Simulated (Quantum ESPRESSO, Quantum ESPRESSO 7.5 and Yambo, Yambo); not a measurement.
# Quasiparticle gap of GaN (honeycomb monolayer) in Yambo

Wanted: ground state, empty states, screening and self-energy for GaN (honeycomb monolayer).

Program: Quantum ESPRESSO 7.5 and Yambo 5.3.0. Level of theory: PBE and many-body steps on it, plane waves. Results are calculated unless marked as measured.

## (1) The starting structure

The cell holds 2 atoms: 1 Ga and 1 N. Its edges and angles: a = 3.214 Å, b = 3.214 Å, c = 14.000 Å, α = 90.0°, β = 90.0°, γ = 120.0°. Vacuum lies along c.

The structure was relaxed with PBE. The runs that relaxed it are not among those shown.

## (2) Ground state

This step: Quantum ESPRESSO 7.5; DFT, PBE, plane waves, norm-conserving pseudopotentials.

The ground-state density comes first.

File pw.in:

```
&control
  calculation = 'scf'
  prefix = 'x'
  outdir = 'o'
  pseudo_dir = 'pseudo'
/
&system
  ibrav = 0
  nat = 2
  ntyp = 2
  ecutwfc = 104.0
  nbnd = 18
  force_symmorphic = .true.
/
&electrons
  conv_thr = 1e-10
  electron_maxstep = 80
  mixing_beta = 0.5
/
ATOMIC_SPECIES
  Ga 69.723 Ga.upf
  N 14.007 N.upf
CELL_PARAMETERS angstrom
  3.2137349378 0.0000000000 0.0000000000
  -1.6068674689 2.7831760971 0.0000000000
  0.0000000000 0.0000000000 14.0000000000
ATOMIC_POSITIONS crystal
  Ga 0.3333333333 0.6666666667 0.5000451235
  N 0.6666666667 0.3333333333 0.4999548765
K_POINTS automatic
  12 12 1 0 0 0
```

The run is started by

```sh
$ OMP_NUM_THREADS=1 mpirun -n 4 pw.x -nk 4 -in pw.in > pw.out
```

Output:

```text
Program PWSCF v.7.5 starts

     This program is part of the open-source Quantum ESPRESSO suite
     for quantum simulation of materials; please cite
         "P. Giannozzi et al., J. Phys.:Condens. Matter 21 395502 (2009);
         "P. Giannozzi et al., J. Phys.:Condens. Matter 29 465901 (2017);
         "P. Giannozzi et al., J. Chem. Phys. 152 154105 (2020);
     in publications or presentations arising from this work. More details at
     Message from routine setup:
     using ibrav=0 with symmetry is DISCOURAGED, use correct ibrav instead

     G-vector sticks info

     bravais-lattice index     =            0
     lattice parameter (alat)  =       6.0731  a.u.
     unit-cell volume          =     845.0363 (a.u.)^3
     number of atoms/cell      =            2
     number of atomic types    =            2
     number of electrons       =        26.00
     number of Kohn-Sham states=           18
     kinetic-energy cutoff     =     104.0000  Ry
     charge density cutoff     =     416.0000  Ry
     scf convergence threshold =      1.0E-10
     mixing beta               =       0.5000
     number of iterations used =            8  plain     mixing
     Exchange-correlation= PBE
                           (   1   4   3   4   0   0   0)

     celldm(1)=   6.073079  celldm(2)=   0.000000  celldm(3)=   0.000000
     celldm(4)=   0.000000  celldm(5)=   0.000000  celldm(6)=   0.000000

     crystal axes: (cart. coord. in units of alat)
               a(1) = (   1.000000   0.000000   0.000000 )
               a(2) = (  -0.500000   0.866025   0.000000 )
               a(3) = (   0.000000   0.000000   4.356302 )

     reciprocal axes: (cart. coord. in units 2 pi/alat)
               b(1) = (  1.000000  0.577350 -0.000000 )
               b(2) = (  0.000000  1.154701  0.000000 )
               b(3) = (  0.000000 -0.000000  0.229552 )
     Pseudo is Norm-conserving + core correction, Zval = 21.0
     Generated using ONCVPSP code by D. R. Hamann
     Using radial grid of 1902 points,  6 beta functions with:
     Pseudo is Norm-conserving + core correction, Zval =  5.0
     Generated using ONCVPSP code by D. R. Hamann
     Using radial grid of 1058 points,  4 beta functions with:
     Ga               21.00    69.72300     Ga( 1.00)
     N                 5.00    14.00700     N ( 1.00)

      6 Sym. Ops. (no inversion) found

   Cartesian axes

     site n.     atom                  positions (alat units)
         1        Ga     tau(   1) = (  -0.0000000   0.5773503   2.1783476  )
         2        N      tau(   2) = (   0.5000000   0.2886751   2.1779544  )

     number of k points=    19
                       cart. coord. in units 2pi/alat
        k(    1) = (   0.0000000   0.0000000   0.0000000), wk =   0.0138889
        k(    2) = (   0.0000000   0.0962250   0.0000000), wk =   0.0833333
        k(    3) = (   0.0000000   0.1924501   0.0000000), wk =   0.0833333
        k(    4) = (   0.0000000   0.2886751   0.0000000), wk =   0.0833333
        k(    5) = (   0.0000000   0.3849002   0.0000000), wk =   0.0833333
        k(    6) = (   0.0000000   0.4811252   0.0000000), wk =   0.0833333
        k(    7) = (   0.0000000  -0.5773503   0.0000000), wk =   0.0416667
        k(    8) = (   0.0833333   0.1443376   0.0000000), wk =   0.0833333
        k(    9) = (   0.0833333   0.2405626   0.0000000), wk =   0.1666667
        k(   10) = (   0.0833333   0.3367877   0.0000000), wk =   0.1666667
     [... 7 further rows ...]
        k(   18) = (   0.2500000   0.5292377   0.0000000), wk =   0.1666667
        k(   19) = (   0.3333333   0.5773503   0.0000000), wk =   0.0277778

     Dense  grid:   121095 G-vectors     FFT dimensions: (  40,  40, 180)

     Initial potential from superposition of free atoms

     starting charge      25.9973, renormalised to      26.0000
     Starting wfcs are   17 randomized atomic wfcs +    1 random wfcs

     per-process dynamical memory:    91.8 Mb

     Self-consistent Calculation

     iteration #  1     ecut=   104.00 Ry     beta= 0.50

     total energy              =    -517.15379350 Ry
     estimated scf accuracy    <       0.77085382 Ry

     iteration #  2     ecut=   104.00 Ry     beta= 0.50

     total energy              =    -517.37510076 Ry
     estimated scf accuracy    <       0.26823886 Ry

     iteration #  3     ecut=   104.00 Ry     beta= 0.50

     total energy              =    -517.42107220 Ry
     estimated scf accuracy    <       0.00585399 Ry

     iteration #  4     ecut=   104.00 Ry     beta= 0.50

     total energy              =    -517.42146710 Ry
     estimated scf accuracy    <       0.00172831 Ry

     iteration #  5     ecut=   104.00 Ry     beta= 0.50

     total energy              =    -517.42150062 Ry
     estimated scf accuracy    <       0.00008796 Ry

     iteration #  6     ecut=   104.00 Ry     beta= 0.50

     total energy              =    -517.42152516 Ry
     estimated scf accuracy    <       0.00001615 Ry

     iteration #  7     ecut=   104.00 Ry     beta= 0.50

     total energy              =    -517.42152789 Ry
     estimated scf accuracy    <       0.00000183 Ry

     iteration #  8     ecut=   104.00 Ry     beta= 0.50

     total energy              =    -517.42152776 Ry
     estimated scf accuracy    <       0.00000075 Ry

     iteration #  9     ecut=   104.00 Ry     beta= 0.50

     total energy              =    -517.42152785 Ry
     estimated scf accuracy    <       0.00000002 Ry

     iteration # 10     ecut=   104.00 Ry     beta= 0.50

     total energy              =    -517.42152786 Ry
     estimated scf accuracy    <          4.8E-09 Ry

     iteration # 11     ecut=   104.00 Ry     beta= 0.50

     total energy              =    -517.42152786 Ry
     estimated scf accuracy    <          2.4E-09 Ry

     iteration # 12     ecut=   104.00 Ry     beta= 0.50

     total energy              =    -517.42152786 Ry
     estimated scf accuracy    <          4.5E-10 Ry

     iteration # 13     ecut=   104.00 Ry     beta= 0.50

     End of self-consistent calculation

          k = 0.0000 0.0000 0.0000 ( 15025 PWs)   bands (ev):

  -144.3291 -95.2307 -94.9857 -94.9857 -17.5143 -15.7112 -15.7112 -15.4423
   -15.4423 -14.7434  -4.8202  -2.5844  -2.5844  -0.1006   2.5638   2.6446
     4.0564   4.7610

          k = 0.0000 0.0962 0.0000 ( 15077 PWs)   bands (ev):

  -144.3291 -95.2307 -94.9858 -94.9858 -17.4635 -15.7127 -15.6922 -15.4506
   -15.4435 -14.7068  -4.7111  -3.2047  -2.7248   0.3545   2.6519   2.8095
     4.2294   4.8059

          k = 0.0000 0.1925 0.0000 ( 15121 PWs)   bands (ev):

  -144.3291 -95.2307 -94.9860 -94.9858 -17.3299 -15.7097 -15.6391 -15.4730
   -15.4468 -14.5907  -4.4369  -4.3950  -3.0868   1.1406   2.8789   3.2696
     4.6988   4.9253

          k = 0.0000 0.2887 0.0000 ( 15141 PWs)   bands (ev):

     [... further k-points ...]

     highest occupied, lowest unoccupied level (ev):    -2.2617   -0.1006

!    total energy              =    -517.42152786 Ry
     estimated scf accuracy    <          5.5E-12 Ry

     The total energy is the sum of the following terms:
     one-electron contribution =   -1324.28301327 Ry
     hartree contribution      =     654.97098123 Ry
     xc contribution           =     -57.82227568 Ry
     ewald contribution        =     209.71277986 Ry

     convergence has been achieved in  13 iterations

     XML data file, charge density, pseudopotentials, collected wavefunctions

=------------------------------------------------------------------------------=
   JOB DONE.
=------------------------------------------------------------------------------=
```

Elapsed: 30 s, on 4 MPI ranks of Arm Neoverse V1, shared host; peak memory 0.57 GiB.

Numbers from this step:

| Item | Value |
| --- | --- |
| total energy | -7039.8785 eV |
| gap | 2.161 eV |
| k of the valence top | 0.3333, 0.3333, 0 |
| k of the conduction bottom | 0, 0, 0 |
| least direct gap | 2.484 eV |

The gap is indirect, with the least direct gap 0.32 eV higher.

## (3) Empty states on the mesh, 6×6×1 mesh, 71 bands

The sums over transitions need many empty states on a uniform mesh; this step solves for them.

Edit pw.in of step 2 so:

```diff
@@ -1,3 +1,3 @@
 &control
-  calculation = 'scf'
+  calculation = 'nscf'
   prefix = 'x'
@@ -11,3 +11,3 @@
   ecutwfc = 104.0
-  nbnd = 18
+  nbnd = 71
   force_symmorphic = .true.
@@ -15,5 +15,6 @@
 &electrons
-  conv_thr = 1e-10
+  conv_thr = 1e-9
   electron_maxstep = 80
-  mixing_beta = 0.5
+  diago_full_acc = .true.
+  diago_thr_init = 5e-6
 /
@@ -30,2 +31,2 @@
 K_POINTS automatic
-  12 12 1 0 0 0
+  6 6 1 0 0 0
```

Output:

```text
[banner, memory and clock lines left out]
Program PWSCF v.7.5 starts

     Atomic positions and unit cell read from directory:
     o/x.save/

     Message from routine setup:
     using ibrav=0 with symmetry is DISCOURAGED, use correct ibrav instead

     G-vector sticks info

     bravais-lattice index     =            0
     lattice parameter (alat)  =       6.0731  a.u.
     unit-cell volume          =     845.0363 (a.u.)^3
     number of atoms/cell      =            2
     number of atomic types    =            2
     number of electrons       =        26.00
     number of Kohn-Sham states=           71
     kinetic-energy cutoff     =     104.0000  Ry
     charge density cutoff     =     416.0000  Ry
     Exchange-correlation= PBE
                           (   1   4   3   4   0   0   0)

     celldm(1)=   6.073079  celldm(2)=   0.000000  celldm(3)=   0.000000
     celldm(4)=   0.000000  celldm(5)=   0.000000  celldm(6)=   0.000000

     crystal axes: (cart. coord. in units of alat)
               a(1) = (   1.000000   0.000000   0.000000 )
               a(2) = (  -0.500000   0.866025   0.000000 )
               a(3) = (   0.000000   0.000000   4.356302 )

     reciprocal axes: (cart. coord. in units 2 pi/alat)
               b(1) = (  1.000000  0.577350 -0.000000 )
               b(2) = (  0.000000  1.154701  0.000000 )
               b(3) = (  0.000000 -0.000000  0.229552 )
     Pseudo is Norm-conserving + core correction, Zval = 21.0
     Generated using ONCVPSP code by D. R. Hamann
     Using radial grid of 1902 points,  6 beta functions with:
     Pseudo is Norm-conserving + core correction, Zval =  5.0
     Generated using ONCVPSP code by D. R. Hamann
     Using radial grid of 1058 points,  4 beta functions with:
     Ga               21.00    69.72300     Ga( 1.00)
     N                 5.00    14.00700     N ( 1.00)

      6 Sym. Ops. (no inversion) found

   Cartesian axes

     site n.     atom                  positions (alat units)
         1        Ga     tau(   1) = (  -0.0000000   0.5773503   2.1783476  )
         2        N      tau(   2) = (   0.5000000   0.2886751   2.1779544  )

     number of k points=     7
                       cart. coord. in units 2pi/alat
        k(    1) = (   0.0000000   0.0000000   0.0000000), wk =   0.0555556
        k(    2) = (   0.0000000   0.1924501   0.0000000), wk =   0.3333333
        k(    3) = (   0.0000000   0.3849002   0.0000000), wk =   0.3333333
        k(    4) = (   0.0000000  -0.5773503   0.0000000), wk =   0.1666667
        k(    5) = (   0.1666667   0.2886751   0.0000000), wk =   0.3333333
        k(    6) = (   0.1666667   0.4811252   0.0000000), wk =   0.6666667
        k(    7) = (   0.3333333   0.5773503   0.0000000), wk =   0.1111111

     Dense  grid:   121095 G-vectors     FFT dimensions: (  40,  40, 180)

     The potential is recalculated from file :
     o/x.save/charge-density

     Starting wfcs are   17 randomized atomic wfcs +   54 random wfcs

     Band Structure Calculation

     End of band structure calculation

          k = 0.0000 0.0000 0.0000 ( 15025 PWs)   bands (ev):

  -144.3291 -95.2306 -94.9856 -94.9856 -17.5142 -15.7111 -15.7111 -15.4423
   -15.4423 -14.7434  -4.8202  -2.5844  -2.5844  -0.1006   2.5638   2.6446
     4.0564   4.7610   7.3940   7.6562   8.6849   8.6849  12.1205  12.2385
[...]
28.8242  28.8242  29.0773  30.9378  31.0061  31.0061  31.2222

          k = 0.0000 0.1925 0.0000 ( 15121 PWs)   bands (ev):

[...]
29.4773  29.8808  30.0375  30.0850  30.6604  31.2297  31.2561

          k = 0.0000 0.3849 0.0000 ( 15145 PWs)   bands (ev):

[...]
25.7479  26.1674  26.5948  27.0999  27.2206  27.3136  27.5962  28.0244
    28.7020  29.5783  30.0654  30.3471  30.6045  31.3596  31.4663  31.5633
    31.7784  32.9421  33.1120  33.6391  33.7464  34.3929  34.6386

          k = 0.0000-0.5774 0.0000 ( 15148 PWs)   bands (ev):

     [... further k-points ...]

     highest occupied, lowest unoccupied level (ev):    -2.2617   -0.1006

     XML data file, pseudopotentials, collected wavefunctions
```

Wall time 17 s (4 MPI ranks); peak memory 0.69 GiB; 67 s of CPU time.

This step gave:

* gap: 2.161 eV
* k of the valence top: 0.3333, 0.3333, 0
* k of the conduction bottom: 0, 0, 0
* least direct gap: 2.484 eV
* k points computed: 7
* lowest point of the top converged band, above the valence top: 33.48 eV

On this mesh the gap is 2.161 eV.

## (4) Conversion and set-up

This step: Yambo 5.3.0; conversion and set-up on PBE, plane waves, norm-conserving pseudopotentials.

The states are converted to the many-body program's format and the q mesh is built.

The run is started by

```sh
$ (cd o/x.save; p2y > p2y.log; mv SAVE ../..); yambo > setup.log
```

Output:

```text
 Yambo, version 5.3.0

 [02] CORE Variables Setup
 =========================

  [02.01] Unit cells
  ==================

  Cell kind             :  HCP
  Atoms in the cell     :  Ga  N
  number of Ga atoms    :  1
  number of N  atoms    :  1

  List of atomic masses
  Mass of Ga    :  69.72300
  Mass of N     :  14.00700

  List of atomic coordinates    : [cc]
  Ga1       : -0.30365E-09   3.5063       13.229      order 1
  N1       :   3.03654   1.75315  13.22689  order 2

  Alat factors          :   6.07308   5.25944  26.45617 [a.u.]
  Direct lattice volume :  845.0363 [a.u.]
  Direct lattice vectors:  A[ 1 ]  A[ 2 ]  A[ 3 ]
   A[ 1 ]:  1.000000  0.000000  0.000000  [iru]
   6.073079  0.000000  0.000000  [cc]
   A[ 2 ]: -0.500000  1.000000  0.000000  [iru]
  -3.036539  5.259441  0.000000  [cc]
   A[ 3 ]:  0.000000  0.000000  1.000000  [iru]
    0.00000   0.00000  26.45617  [cc]

  Recip. lattice volume :  0.293538 [a.u.]
  Recip. lattice vectors:  B[ 1 ]  B[ 2 ]  B[ 3 ]
   B[ 1 ]:  1.000000  0.500000  0.000000  [iku]
   1.034596  0.597324 -0.000000  [cc]
   B[ 2 ]:  0.000000  1.000000  0.000000  [iku]
   0.000000  1.194649  0.000000  [cc]
   B[ 3 ]:  0.000000  0.000000  1.000000  [iku]
   0.000000 -0.000000  0.237494  [cc]

  [02.02] Symmetries
  ==================

  Inversion symmetry    : yes
  Spatial inversion     : no
  Inversion index       :   7
  K-space Time-reversal : yes
  Magnetic symmetries   : no
  Time-reversal derived K-space symmetries:   7  12
  Group table correct   : yes
  Symmetries units      :  [cc]

   [S  1]:   1.0000       0.0000       0.0000      0.42538E-16   1.0000       0.0000       0.0000       0.0000       1.0000
   [S  2]: -0.500000  0.866025  0.000000 -0.866025 -0.500000  0.000000  0.000000  0.000000  1.000000
   [S  3]: -0.500000 -0.866025  0.000000  0.866025 -0.500000  0.000000  0.000000  0.000000  1.000000
   [S  4]:  -1.0000       0.0000       0.0000      0.46408E-15   1.0000       0.0000       0.0000       0.0000       1.0000
   [S  5]:  0.500000  0.866025  0.000000  0.866025 -0.500000  0.000000  0.000000  0.000000  1.000000
   [S  6]:  0.500000 -0.866025  0.000000 -0.866025 -0.500000  0.000000  0.000000  0.000000  1.000000
   [S* 7]:  -1.0000      -0.0000      -0.0000     -0.42538E-16  -1.0000      -0.0000      -0.0000      -0.0000      -1.0000
   [S* 8]:  0.500000 -0.866025 -0.000000  0.866025  0.500000 -0.000000 -0.000000 -0.000000 -1.000000
   [S* 9]:  0.500000  0.866025 -0.000000 -0.866025  0.500000 -0.000000 -0.000000 -0.000000 -1.000000
   [S*10]:   1.0000      -0.0000      -0.0000     -0.46408E-15  -1.0000      -0.0000      -0.0000      -0.0000      -1.0000
   [S*11]: -0.500000 -0.866025 -0.000000 -0.866025  0.500000 -0.000000 -0.000000 -0.000000 -1.000000
   [S*12]: -0.500000  0.866025 -0.000000  0.866025  0.500000 -0.000000 -0.000000 -0.000000 -1.000000

  [02.03] Reciprocal space
  ========================

[...]
K/Q-points units:
  rlu = crystal or reduced units; cc = cartesian coordinates; iku = interal k-units

  K [1]          [rlu]:  0.000000  0.000000  0.000000
         WF components:  15025
  K [2]          [rlu]:  0.000000  0.166667  0.000000
         WF components:  15121
  K [3]          [rlu]:  0.000000  0.333333  0.000000
         WF components:  15145
  K [4]          [rlu]:  0.000000 -0.500000  0.000000
         WF components:  15148
  K [5]          [rlu]:  0.166667  0.166667  0.000000
         WF components:  15134
  K [6]          [rlu]:  0.166667  0.333333  0.000000
         WF components:  15143
  K [7]          [rlu]:  0.333333  0.333333  0.000000
         WF components:  15126

  [02.05] Energies & Occupations
  ==============================

  [X] === General ===
  [X] Electronic Temperature                        :  0.000000  0.000000 [eV K]
  [X] Bosonic    Temperature                        :  0.000000  0.000000 [eV K]
  [X] Finite Temperature mode                       : no
  [X] El. density                                   :  0.20763E+24 [cm-3]
  [X] Fermi Level                                   : -2.261712 [eV]

  [X] === Gaps and Widths ===
  [X] Conduction Band Min                           :  2.161124 [eV]
  [X] Valence Band Max                              :  0.000000 [eV]
  [X] Filled Bands                                  :  13
  [X] Empty Bands                                   :   14   71
  [X] Direct Gap                                    :  2.483801 [eV]
  [X] Direct Gap localized at k                     :  1
  [X] Indirect Gap                                  :  2.161124 [eV]
  [X] Indirect Gap between kpts                     :   7   1
  [X] Last valence band width                       :  1.380923 [eV]
  [X] 1st conduction band width                     :  2.916469 [eV]

  E @ K [1]:  [eV]
  -142.0673  -92.9689  -92.7239  -92.7239  -15.2525  -13.4494  -13.4494  -13.1805
[...]
occ @ K [1]
[...]
E @ K [2]:  [eV]
[...]
occ @ K [2]
[...]
E @ K [3]:  [eV]
[...]
occ @ K [3]
[...]
E @ K [4]:  [eV]
[...]
occ @ K [4]
[...]
E @ K [5]:  [eV]
[...]
occ @ K [5]
[...]
E @ K [6]:  [eV]
[...]
occ @ K [6]
[...]
E @ K [7]:  [eV]
[...]
occ @ K [7]
[...]
0.000000  0.000000  0.000000  0.000000  0.000000  0.000000  0.000000  0.000000
   0.000000  0.000000  0.000000  0.000000  0.000000  0.000000  0.000000  0.000000

 [03] Transferred momenta grid and indexing
 ==========================================

 IBZ Q-points                                      :   7
 BZ  Q-points                                      :   36

 K/Q-points units:
 rlu = crystal or reduced units; cc = cartesian coordinates; iku = interal k-units

 Q [1]          [rlu]:  0.000000  0.000000  0.000000
 Q [2]          [rlu]:  0.81864E-17  0.16667       0.0000
 Q [3]          [rlu]:  0.16373E-16  0.33333       0.0000
 Q [4]          [rlu]: -0.24559E-16 -0.50000       0.0000
 Q [5]          [rlu]:  0.166667  0.166667  0.000000
 Q [6]          [rlu]:  0.166667  0.333333  0.000000
 Q [7]          [rlu]:  0.333333  0.333333  0.000000

  [03.01] X indexes
  =================

   [03.01.01] Sigma indexes
   ========================

 [06] Game Over & Game summary
```

(Continued in part 2 of 2.)

[Paths, hosts, dates, memory and timing lines, banners, echoed tables and standing remarks are left out of the program output.]

[Logs are printed without paths, hosts, clocks, repeated set-up lines and the standing remarks that a program may print on its own settings, such as how far it seeks lower states.]

[Runs of the session that timed out or met a known fault of the program may be left out.]

[Hosts, paths, dates, database ids (printed as entryN), source tags and the programs' standing remarks are cut or masked in the printed files.]
